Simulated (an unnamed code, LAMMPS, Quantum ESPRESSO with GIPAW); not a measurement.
# NMR parameters of a model of borosilicate glass, Si5B4Li4O18, part 2 of 3

LAMMPS, the unnamed code and Quantum ESPRESSO with GIPAW; PBE.

So far: A classical quench; Relaxation by DFT.

### Step 3. Electric field gradients

Quadrupolar couplings follow from the ground-state density, with its shape near the nuclei restored by PAW, so they come from a single point.

This step: DFT, PBE, plane waves, PAW, scalar-relativistic, field gradients; PAW set soft_1, on the relaxed atoms.

File input.yaml:

```yaml
crystal:
  lattice:
    - [7.33467542, -0.09651381, -0.06719718]
    - [-0.09651381, 7.48379481, -0.07438491]
    - [-0.06719718, -0.07438491, 7.18057797]
  atoms:
    - { symbol: Si, position: [0.16065812, 0.60593103, 0.87899831] }
    - { symbol: Si, position: [0.13750059, 0.03257627, 0.93187782] }
[... 23 atom lines left out ...]
    - { symbol: O, position: [0.12042377, 0.49537604, 0.69143314] }
    - { symbol: O, position: [0.61460228, 0.81500597, 0.85750568] }
    - { symbol: O, position: [0.319395, 0.11684162, 0.38615967] }
    - { symbol: O, position: [0.94404532, 0.08930606, 0.82318297] }
    - { symbol: O, position: [0.14634527, 0.82491079, 0.84979091] }
    - { symbol: O, position: [0.37105949, 0.5715153, 0.96506486] }
  symmetry: { detect: false }
kpoints:
  mp_grid: { grid: [2, 2, 2] }
scf:
  occupations: { method: fixed }
hamiltonian:
  xc: pbe
  pseudopotentials: { kind: paw, frozen_core: stored, paw: { folder: soft_1 } }
output:
  forces: true
  stress: true
  efg: { quadrupole_moments_barn: { B: 0.04059, Li: -0.0401, O: -0.02558 } }
  write_density: true
  write_potential: true
  elf: true
  volumetric_format: npy
```

Command:

```sh
$ dft run input.yaml --threads 4 --pin off --max-ram 14336MiB --backend cpu --events-out ev --progress --plain --runs-dir out
```

Output:

```text
[... set-up, SCF cycles and energies left out ...]
--- PAW observables at the nuclei: V_zz in 10²¹ V/m², potentials from the cell's mean, atoms counted from 1 ---
  atom   1  Si V_zz =    -3.956859   η = 0.2495   by run symmetry: not_imposed
            electrostatic potential = -1353.230592 V   contact ρ = none
  atom   2  Si V_zz =    -3.971809   η = 0.4824   by run symmetry: not_imposed
            electrostatic potential = -1353.196555 V   contact ρ = none
  atom   3  Si V_zz =    -1.386408   η = 0.6898   by run symmetry: not_imposed
            electrostatic potential = -1352.877417 V   contact ρ = none
  atom   4  Si V_zz =    +2.033907   η = 0.5354   by run symmetry: not_imposed
            electrostatic potential = -1352.615640 V   contact ρ = none
  atom   5  Si V_zz =    +1.913949   η = 0.1856   by run symmetry: not_imposed
            electrostatic potential = -1352.887411 V   contact ρ = none
  atom   6  B  V_zz =    +2.505197   η = 0.5539   by run symmetry: not_imposed   C_q = +2.4588 MHz
            electrostatic potential = -319.210592 V   contact ρ = none
  atom   7  B  V_zz =    +0.371125   η = 0.9773   by run symmetry: not_imposed   C_q = +0.3642 MHz
            electrostatic potential = -317.302137 V   contact ρ = none
  atom   8  B  V_zz =    +2.583766   η = 0.1600   by run symmetry: not_imposed   C_q = +2.5359 MHz
            electrostatic potential = -318.070399 V   contact ρ = none
  atom   9  B  V_zz =    +2.465700   η = 0.2988   by run symmetry: not_imposed   C_q = +2.4200 MHz
            electrostatic potential = -317.888961 V   contact ρ = none
  atom  10  Li V_zz =    +0.237262   η = 0.7134   by run symmetry: not_imposed   C_q = -0.2301 MHz
            electrostatic potential = -167.011815 V   contact ρ = none
  atom  11  Li V_zz =    +0.338465   η = 0.7653   by run symmetry: not_imposed   C_q = -0.3282 MHz
            electrostatic potential = -165.674885 V   contact ρ = none
  atom  12  Li V_zz =    -0.249345   η = 0.8780   by run symmetry: not_imposed   C_q = +0.2418 MHz
            electrostatic potential = -166.173722 V   contact ρ = none
  atom  13  Li V_zz =    +0.276826   η = 0.6843   by run symmetry: not_imposed   C_q = -0.2684 MHz
            electrostatic potential = -166.198639 V   contact ρ = none
  atom  14  O  V_zz =   +10.007137   η = 0.5630   by run symmetry: not_imposed   C_q = -6.1896 MHz
            electrostatic potential = -617.158185 V   contact ρ = none
  atom  15  O  V_zz =    +9.524392   η = 0.6078   by run symmetry: not_imposed   C_q = -5.8910 MHz
            electrostatic potential = -617.271725 V   contact ρ = none
  atom  16  O  V_zz =   +10.939681   η = 0.4022   by run symmetry: not_imposed   C_q = -6.7664 MHz
            electrostatic potential = -617.508392 V   contact ρ = none
  atom  17  O  V_zz =   +11.428144   η = 0.0967   by run symmetry: not_imposed   C_q = -7.0686 MHz
            electrostatic potential = -617.748870 V   contact ρ = none
  atom  18  O  V_zz =    +9.807480   η = 0.2883   by run symmetry: not_imposed   C_q = -6.0661 MHz
            electrostatic potential = -617.376486 V   contact ρ = none
  atom  19  O  V_zz =   +10.013210   η = 0.2280   by run symmetry: not_imposed   C_q = -6.1934 MHz
            electrostatic potential = -617.306575 V   contact ρ = none
  atom  20  O  V_zz =    +9.888654   η = 0.8228   by run symmetry: not_imposed   C_q = -6.1163 MHz
            electrostatic potential = -616.736539 V   contact ρ = none
  atom  21  O  V_zz =   +10.014870   η = 0.1012   by run symmetry: not_imposed   C_q = -6.1944 MHz
            electrostatic potential = -617.375405 V   contact ρ = none
  atom  22  O  V_zz =    -7.831023   η = 0.3356   by run symmetry: not_imposed   C_q = +4.8437 MHz
            electrostatic potential = -619.240291 V   contact ρ = none
  atom  23  O  V_zz =    +5.517238   η = 0.3395   by run symmetry: not_imposed   C_q = -3.4125 MHz
            electrostatic potential = -618.872246 V   contact ρ = none
  atom  24  O  V_zz =    +9.455907   η = 0.0875   by run symmetry: not_imposed   C_q = -5.8487 MHz
            electrostatic potential = -617.356435 V   contact ρ = none
  atom  25  O  V_zz =    +9.521424   η = 0.5339   by run symmetry: not_imposed   C_q = -5.8892 MHz
            electrostatic potential = -617.812091 V   contact ρ = none
  atom  26  O  V_zz =    +5.285298   η = 0.1250   by run symmetry: not_imposed   C_q = -3.2691 MHz
            electrostatic potential = -618.987042 V   contact ρ = none
  atom  27  O  V_zz =   +10.650258   η = 0.5987   by run symmetry: not_imposed   C_q = -6.5874 MHz
            electrostatic potential = -617.740948 V   contact ρ = none
  atom  28  O  V_zz =    +9.321988   η = 0.7203   by run symmetry: not_imposed   C_q = -5.7659 MHz
            electrostatic potential = -616.950723 V   contact ρ = none
  atom  29  O  V_zz =   +10.209694   η = 0.6246   by run symmetry: not_imposed   C_q = -6.3149 MHz
            electrostatic potential = -617.134538 V   contact ρ = none
  atom  30  O  V_zz =   +10.046931   η = 0.3504   by run symmetry: not_imposed   C_q = -6.2142 MHz
            electrostatic potential = -617.224956 V   contact ρ = none
  atom  31  O  V_zz =    +8.213885   η = 0.7160   by run symmetry: not_imposed   C_q = -5.0805 MHz
            electrostatic potential = -617.126853 V   contact ρ = none
--- Band table (eV; the first three rows and the last of 8) ---
[...]
```

Wall time 9.9 s (4 threads of Arm Neoverse V1, shared host); peak memory 1.2 GiB.

The largest coupling is 7.1 MHz, on O17 (bridging B-O-Si).

### Step 4. Ground state in pw.x

The magnetic response is built on the occupied wave functions of its own program, converged tightly since errors pass straight into the currents.

A patched development version of Quantum ESPRESSO. The PAW files were made with ld1.x from the pslibrary 1.0.0 recipes, with GIPAW reconstruction switched on.

File scf.in:

```
&control
  calculation = 'scf'
  prefix = 'x'
  outdir = './tmp/'
  pseudo_dir = './'
/
&system
  ibrav = 0
  nat = 31
  ntyp = 4
  ecutwfc = 50
  ecutrho = 330
  nbnd = 76
  nosym = .true.
/
&electrons
  conv_thr = 1.0d-09
  mixing_beta = 0.7
  electron_maxstep = 100
/
ATOMIC_SPECIES
  Si 28.085 Si.pbe-n-kjpaw_psl.1.0.0-gipaw.UPF
  B 10.810 B.pbe-n-kjpaw_psl.1.0.0-gipaw.UPF
  Li 6.940 Li.pbe-sl-kjpaw_psl.1.0.0-gipaw.UPF
  O 15.999 O.pbe-n-kjpaw_psl.1.0.0-gipaw.UPF
CELL_PARAMETERS angstrom
  7.33467542 -0.09651381 -0.06719718
  -0.09651381 7.48379481 -0.07438491
  -0.06719718 -0.07438491 7.18057797
ATOMIC_POSITIONS crystal
  Si 0.16065812 0.60593103 0.87899831
  Si 0.13750059 0.03257627 0.93187782
  Si 0.53299970 0.71766103 0.03519834
  Si 0.83907523 0.45361042 0.11711381
  Si 0.50030599 0.98552616 0.36895934
  B 0.63901620 0.80057250 0.66384228
  B 0.82904685 0.20599469 0.42947675
  B 0.13936029 0.08679283 0.32593229
  B 0.82897932 0.22743684 0.79334923
  Li 0.89554517 0.52065741 0.55635349
  Li 0.47157369 0.32113919 0.94807341
  Li 0.97743728 0.89567522 0.62367711
  Li 0.21304071 0.26769012 0.63560561
  O 0.08821540 0.03052169 0.15236552
  O 1.00967817 0.11310625 0.45980637
  O 0.87403247 0.36547831 0.31864450
  O 0.68698675 0.09847164 0.34008142
  O 0.77292089 0.27333536 0.61881875
  O 0.45350389 0.86150382 0.18290520
  O 0.75337968 0.31915923 0.94622560
  O 0.02760074 0.54822132 0.05196547
  O 0.78911369 0.73663647 0.59107689
  O 0.29542186 0.16419682 0.86816117
  O 0.68015496 0.59838647 0.14648436
  O 0.49592023 0.87223411 0.55913773
  O 0.12042377 0.49537604 0.69143314
  O 0.61460228 0.81500597 0.85750568
  O 0.31939500 0.11684162 0.38615967
  O 0.94404532 0.08930606 0.82318297
  O 0.14634527 0.82491079 0.84979091
  O 0.37105949 0.57151530 0.96506486
K_POINTS automatic
  2 2 2 1 1 1
```

Command:

```sh
$ mpirun -np 4 pw.x -nk 2 -in scf.in > scf.out
```

Output:

```text
bravais-lattice index     =            0
     lattice parameter (alat)  =      13.8623  a.u.
     unit-cell volume          =    2658.9002 (a.u.)^3
     number of atoms/cell      =           31
     number of atomic types    =            4
     number of electrons       =       152.00
     number of Kohn-Sham states=           76
     kinetic-energy cutoff     =      50.0000  Ry
     charge density cutoff     =     330.0000  Ry
     scf convergence threshold =      1.0E-09
     mixing beta               =       0.7000
     number of iterations used =            8  plain     mixing
     Exchange-correlation= SLA-PW-PBX-PBC
                           (   1   4   3   4   0   0   0)
[...]
Si                4.00    28.08500     Si( 1.00)
     B                 3.00    10.81000     B ( 1.00)
     Li                3.00     6.94000     Li( 1.00)
     O                 6.00    15.99900     O ( 1.00)

     No symmetry found
[...]
number of k points=     4
[...]
Dense  grid:   269071 G-vectors     FFT dimensions: (  81,  81,  80)

     Smooth grid:   126999 G-vectors     FFT dimensions: (  64,  64,  64)

     Check: negative core charge=   -0.000004

     Initial potential from superposition of free atoms

     starting charge     151.9776, renormalised to     152.0000
     Starting wfcs are  128 randomized atomic wfcs

     Self-consistent Calculation

     iteration #  1     ecut=    50.00 Ry     beta= 0.70
     Davidson diagonalization with overlap
     ethr =  1.00E-02,  avg # of iterations =  2.0

     total energy              =   -1087.45136412 Ry
     estimated scf accuracy    <       8.28301532 Ry

     iteration #  2     ecut=    50.00 Ry     beta= 0.70
     Davidson diagonalization with overlap
     ethr =  5.45E-03,  avg # of iterations =  7.2

     negative rho (up, down):  2.701E-04 0.000E+00

     total energy              =   -1091.74974746 Ry
     estimated scf accuracy    <       3.32625102 Ry

     iteration #  3     ecut=    50.00 Ry     beta= 0.70
     Davidson diagonalization with overlap
     ethr =  2.19E-03,  avg # of iterations =  4.2

     negative rho (up, down):  2.917E-04 0.000E+00

     total energy              =   -1092.40520974 Ry
     estimated scf accuracy    <       0.70525171 Ry

     iteration #  4     ecut=    50.00 Ry     beta= 0.70
     Davidson diagonalization with overlap
     ethr =  4.64E-04,  avg # of iterations =  5.8

     negative rho (up, down):  1.896E-05 0.000E+00

     total energy              =   -1092.57333140 Ry
     estimated scf accuracy    <       0.25060220 Ry

     iteration #  5     ecut=    50.00 Ry     beta= 0.70
     Davidson diagonalization with overlap
     ethr =  1.65E-04,  avg # of iterations =  5.2

     negative rho (up, down):  3.044E-05 0.000E+00

     total energy              =   -1092.66919710 Ry
     estimated scf accuracy    <       0.03832549 Ry

     iteration #  6     ecut=    50.00 Ry     beta= 0.70
     Davidson diagonalization with overlap
     ethr =  2.52E-05,  avg # of iterations =  9.5

     negative rho (up, down):  1.392E-04 0.000E+00

     total energy              =   -1092.71810332 Ry
     estimated scf accuracy    <       0.07230999 Ry

[...]
negative rho (up, down):  2.452E-04 0.000E+00

[...]
total energy              =   -1092.72593129 Ry
[...]
iteration # 22     ecut=    50.00 Ry     beta= 0.70
     Davidson diagonalization with overlap
     ethr =  2.60E-12,  avg # of iterations =  4.5

     negative rho (up, down):  1.387E-04 0.000E+00

     total energy              =   -1092.72593129 Ry
     estimated scf accuracy    <          8.1E-09 Ry

     iteration # 23     ecut=    50.00 Ry     beta= 0.70
     Davidson diagonalization with overlap
     ethr =  2.60E-12,  avg # of iterations =  1.0

     negative rho (up, down):  1.387E-04 0.000E+00

     total energy              =   -1092.72593129 Ry
     estimated scf accuracy    <          4.4E-09 Ry

     iteration # 24     ecut=    50.00 Ry     beta= 0.70
     Davidson diagonalization with overlap
     ethr =  2.60E-12,  avg # of iterations =  2.0

     negative rho (up, down):  1.387E-04 0.000E+00

     End of self-consistent calculation
     [one-electron energies left out]

!    total energy              =   -1092.72593129 Ry
     total all-electron energy =     -5871.656640 Ry
     estimated scf accuracy    <          6.0E-10 Ry

     The total energy is the sum of the following terms:
     one-electron contribution =    -483.02767699 Ry
     hartree contribution      =     312.11980567 Ry
     xc contribution           =    -194.33065776 Ry
     ewald contribution        =    -356.81653825 Ry
     one-center paw contrib.   =    -370.67086397 Ry

     convergence has been achieved in  24 iterations
[...]
JOB DONE.
```

### Step 5. Shieldings

Linear response to a magnetic field of long wavelength gives the induced current, and from it the shielding tensor of every atom at once.

File nmr.in:

```
&inputgipaw
  job = 'nmr'
  prefix = 'x'
  tmp_dir = './tmp/'
  restart_mode = 'from_scratch'
  verbosity = 'low'
  q_gipaw = 0.01
  spline_ps = .true.
  conv_threshold = 1.0d-12
  use_nmr_macroscopic_shape = .false.
  pawproj(1) = .true.
  pawproj(2) = .true.
  pawproj(3) = .true.
  pawproj(4) = .true.
/
```

Command:

```sh
$ mpirun -np 4 gipaw.x -in nmr.in > nmr.out
```

Output:

```text
[banner, memory and clock lines left out]
[a note of our patched build left out]

     Parallelizing q-star over 1 images

     IMPORTANT: XC functional enforced from input :
     Exchange-correlation= PBE
                           (   1   4   3   4   0   0   0)
     Any further DFT definition will be discarded
     Please, verify this is what you really want

     Check: negative core charge=   -0.000004

     negative rho (up, down):  1.387E-04 0.000E+00
[...]
alpha_pv=     87.4523 eV

     spline_ps is .false., expect some extrapolation errors

     q-space interpolation up to    60.00 Rydberg

     GIPAW job: nmr
     NMR macroscopic correction: no
[...]
Computing the magnetic susceptibility     isolve=0    ethr=  0.1000E-11
     Starting from scratch
     k-point #    1 of     4      pool #  1
[...]
End of magnetic susceptibility calculation

     f-sum rule (1st term):
          -138.7690         -0.0067         -0.0270
            -0.0067       -138.8155         -0.0165
            -0.0264         -0.0172       -138.7541

     f-sum rule (2nd term):
            -2.9252          0.0060          0.0264
             0.0064         -2.9041          0.0162
             0.0257          0.0165         -2.9385

     f-sum rule (should be  -141.7243):
          -141.6942         -0.0006         -0.0006
            -0.0004       -141.7197         -0.0003
            -0.0007         -0.0007       -141.6926

[... susceptibilities left out ...]
     Contributions to the NMR chemical shifts: -------------------------------

     Macroscopic shape contribution in ppm:                    0.00
             0.0000          0.0000          0.0000
             0.0000          0.0000          0.0000
             0.0000          0.0000          0.0000

     Core contribution in ppm:

     Atom  1  Si  pos: (  0.144613  0.607144  0.852804)  core sigma:         837.79
     Atom  2  Si  pos: (  0.128518  0.021976  0.910592)  core sigma:         837.79
     Atom  3  Si  pos: (  0.523167  0.724788  0.022295)  core sigma:         837.79
     Atom  4  Si  pos: (  0.831926  0.450546  0.102353)  core sigma:         837.79
     Atom  5  Si  pos: (  0.483895  0.995110  0.346585)  core sigma:         837.79
     Atom  6  B   pos: (  0.622320  0.801605  0.635840)  core sigma:         165.26
     Atom  7  B   pos: (  0.822296  0.194893  0.410716)  core sigma:         165.26
     Atom  8  B   pos: (  0.135215  0.083407  0.316887)  core sigma:         165.26
     Atom  9  B   pos: (  0.818613  0.213079  0.766682)  core sigma:         165.26
     Atom 10  Li  pos: (  0.883483  0.513750  0.531112)  core sigma:           0.00
     Atom 11  Li  pos: (  0.458603  0.311808  0.920459)  core sigma:           0.00
     Atom 12  Li  pos: (  0.959814  0.894583  0.592459)  core sigma:           0.00
     Atom 13  Li  pos: (  0.203669  0.263849  0.617506)  core sigma:           0.00
     Atom 14  O   pos: (  0.086407  0.028433  0.148028)  core sigma:         271.07
     Atom 15  O   pos: (  1.003848  0.097444  0.439692)  core sigma:         271.07
     Atom 16  O   pos: (  0.866193  0.358130  0.300197)  core sigma:         271.07
     Atom 17  O   pos: (  0.682488  0.087974  0.325602)  core sigma:         271.07
     Atom 18  O   pos: (  0.763557  0.262412  0.595888)  core sigma:         271.07
[...]
Atom 31  O   pos: (  0.354652  0.568392  0.935474)  core sigma:         271.07

     Bare contribution in ppm:

     Atom  1  Si  pos: (  0.144613  0.607144  0.852804)  bare sigma:         -25.69
[...]
Atom  2  Si  pos: (  0.128518  0.021976  0.910592)  bare sigma:         -25.65
[...]
Atom  3  Si  pos: (  0.523167  0.724788  0.022295)  bare sigma:         -25.85
[...]
Atom  4  Si  pos: (  0.831926  0.450546  0.102353)  bare sigma:         -25.54
[...]
Atom  7  B   pos: (  0.822296  0.194893  0.410716)  Total sigma:          89.04
[...]
B       7    anisotropy:      9.16    eta:    0.3397
[...]
Atom  8  B   pos: (  0.135215  0.083407  0.316887)  Total sigma:          73.01
[...]
B       8    anisotropy:      9.00    eta:    0.7301
[...]
Atom  9  B   pos: (  0.818613  0.213079  0.766682)  Total sigma:          74.15
[...]
B       9    anisotropy:     17.97    eta:    0.7100
[...]
Atom 10  Li  pos: (  0.883483  0.513750  0.531112)  Total sigma:          81.97
[...]
Li     10    anisotropy:    -11.66    eta:    0.5747
[...]
Atom 11  Li  pos: (  0.458603  0.311808  0.920459)  Total sigma:          82.06
[...]
Li     11    anisotropy:     14.80    eta:    0.9389
[...]
Atom 12  Li  pos: (  0.959814  0.894583  0.592459)  Total sigma:          81.82
[...]
Li     12    anisotropy:     10.45    eta:    0.9352
[...]
Atom 13  Li  pos: (  0.203669  0.263849  0.617506)  Total sigma:          81.86
[...]
Li     13    anisotropy:     -9.65    eta:    0.4966
[...]
Atom 14  O   pos: (  0.086407  0.028433  0.148028)  Total sigma:         170.49
[...]
O      14    anisotropy:   -114.13    eta:    0.4970
[...]
Atom 15  O   pos: (  1.003848  0.097444  0.439692)  Total sigma:         163.88
[...]
O      15    anisotropy:   -114.42    eta:    0.3947
[...]
Atom 16  O   pos: (  0.866193  0.358130  0.300197)  Total sigma:         202.18
[...]
O      16    anisotropy:     67.40    eta:    0.4576
[...]
Atom 17  O   pos: (  0.682488  0.087974  0.325602)  Total sigma:         204.58
[...]
O      17    anisotropy:     62.05    eta:    0.1401
[...]
Atom 18  O   pos: (  0.763557  0.262412  0.595888)  Total sigma:         152.01
[...]
O      18    anisotropy:   -123.04    eta:    0.6637
[...]
Atom 19  O   pos: (  0.440435  0.871084  0.166149)  Total sigma:         211.50
[...]
O      19    anisotropy:     73.98    eta:    0.0783
[...]
Atom 20  O   pos: (  0.740416  0.306099  0.916089)  Total sigma:         184.89
[...]
O      20    anisotropy:    -87.37    eta:    0.7906
[...]
Atom 21  O   pos: (  0.019908  0.558405  0.045055)  Total sigma:         202.44
[...]
O      21    anisotropy:     78.95    eta:    0.0773
[...]
Atom 22  O   pos: (  0.773906  0.735140  0.563886)  Total sigma:         150.98
[...]
O      22    anisotropy:   -169.19    eta:    0.8281
[...]
Atom 23  O   pos: (  0.285271  0.154823  0.845441)  Total sigma:         206.30
[...]
O      23    anisotropy:     80.34    eta:    0.0910
[...]
Atom 24  O   pos: (  0.670853  0.600040  0.131090)  Total sigma:         201.25
[...]
O      24    anisotropy:     82.64    eta:    0.2419
[...]
Atom 25  O   pos: (  0.479259  0.877658  0.533933)  Total sigma:         173.84
[...]
O      25    anisotropy:    -84.75    eta:    0.5803
[...]
Atom 26  O   pos: (  0.107557  0.496787  0.670693)  Total sigma:         208.75
[...]
O      26    anisotropy:     47.74    eta:    0.1699
[...]
Atom 27  O   pos: (  0.595945  0.814687  0.825488)  Total sigma:         184.93
[...]
O      27    anisotropy:    -90.01    eta:    0.8742
[...]
Atom 28  O   pos: (  0.314279  0.111084  0.373887)  Total sigma:         180.33
[...]
O      28    anisotropy:   -107.67    eta:    0.4897
[...]
Atom 29  O   pos: (  0.935208  0.070342  0.796231)  Total sigma:         165.28
[...]
O      29    anisotropy:   -112.58    eta:    0.8095
[...]
Atom 30  O   pos: (  0.127689  0.831031  0.822125)  Total sigma:         205.84
[...]
O      30    anisotropy:     83.04    eta:    0.0856
[...]
Atom 31  O   pos: (  0.354652  0.568392  0.935474)  Total sigma:         197.61
[...]
O      31    anisotropy:     67.27    eta:    0.1713
[...]
```

This build of gipaw.x prints that it isn't audited and that its numbers are no references by themselves.

The f-sum rule, a check on cutoff and mesh, is missed by at most 0.032 electrons on its diagonal, or 0.001 an atom.

[end of part 2 of 3]

[Banner, clock, file and message-heading lines were taken out of the pw.x and gipaw.x logs.]

[Logs are printed without paths, hosts, clocks, repeated set-up lines and the standing remarks that a program may print on its own settings, such as how far it seeks lower states.]

[Hosts, paths, dates, database ids (printed as entryN), source tags and the programs' standing remarks are cut or masked in the printed files.]

[Where a shifted k mesh is named, it is that of the shielding runs; field gradients and relaxations by the unnamed code can have run on the unshifted mesh.]

[This study's Quantum ESPRESSO runs used a patched development version (8.0dev).]
